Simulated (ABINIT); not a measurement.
# Calculated records

```json
{"subject": "Li3TeBr (Pm-3m): modes at Γ and the response to a field", "lattice_ang": [[5.1563, 0.0, 0.0], [0.0, 5.1563, 0.0], [0.0, 0.0, 5.1563]], "atoms": [["Br", 0.0, 0.0, 0.0], ["Te", 0.5, 0.5, 0.5], ["Li", 0.5, 0.5, 0.0], ["Li", 0.5, 0.0, 0.5], ["Li", 0.0, 0.5, 0.5]], "method": "DFT PBEsol, scalar-relativistic, plane waves, PseudoDojo norm-conserving pseudopotentials", "program": "ABINIT 10.8.3", "settings_of_one_run": "cutoff 34 Ha, 4×4×4 k-mesh, nonlocal form spherical harmonics, fixed occupations, q point (0, 0, 0), field response on, tolvrs 1.00e-10", "notes": "The structure was built from a prototype and need not be the compound’s stable phase. These are harmonic frequencies at zero temperature: anharmonic shifts and linewidths and thermal expansion are left out. Spin-orbit coupling is left out, which can matter for the heavy elements here.", "results": {"space_group_after_relaxation": "Pm-3m", "volume_per_atom": "27.4 Å³", "highest_optical_zone_centre_mode_no_lo_to_term": "501.8 cm⁻¹", "lowest_optical_zone_centre_mode": "-159.6 cm⁻¹", "highest_mode_moved_by_the_lo_to_term": "528.7 cm⁻¹", "mean_high_frequency_dielectric_constant": "3.66", "largest_born_charge_in_size_third_of_the_trace": "1.62 e", "imaginary_optical_modes_at_the_zone_centre_no_q_mesh_in_this_session": "yes"}}
```

Wall times in the study that this comes from, which may hold more runs than are used here (ABINIT, PBEsol, Li3TeBr, 5 atoms, k-mesh 4×4×4), on shared hosts:

| run | cutoff | hardware | runs | wall time |
| --- | --- | --- | --- | --- |
| single point | 34 Ha | 4 MPI ranks of Arm Neoverse V1 | 2 | 12 to 36 s each |
| relax cell and atoms | 34 Ha | 4 MPI ranks of Arm Neoverse V1 | 2 | 43 s to 6.3 min each |
| relax cell and atoms | 42 Ha | 4 MPI ranks of Arm Neoverse V1 | 1 | 83 s |
| non-self-consistent bands | 34 Ha | 4 MPI ranks of Arm Neoverse V1 | 1 | 15 s |
| zone-centre linear response | 34 Ha | 4 MPI ranks of Arm Neoverse V1 | 1 | 3.4 min |
| zone-centre analysis | 34 Ha | 1 thread of Arm Neoverse V1 | 2 | 0.52 to 0.54 s each |

Each time is that of one step. Some steps read the files of earlier runs, which need not all be listed here.

[Host names and launcher messages were left out of these logs when they were recorded.]

[Logs are printed without paths, hosts, clocks, repeated set-up lines and the standing remarks that a program may print on its own settings, such as how far it seeks lower states.]

[Hosts, paths, dates, database ids (printed as entryN), source tags and the programs' standing remarks are cut or masked in the printed files.]
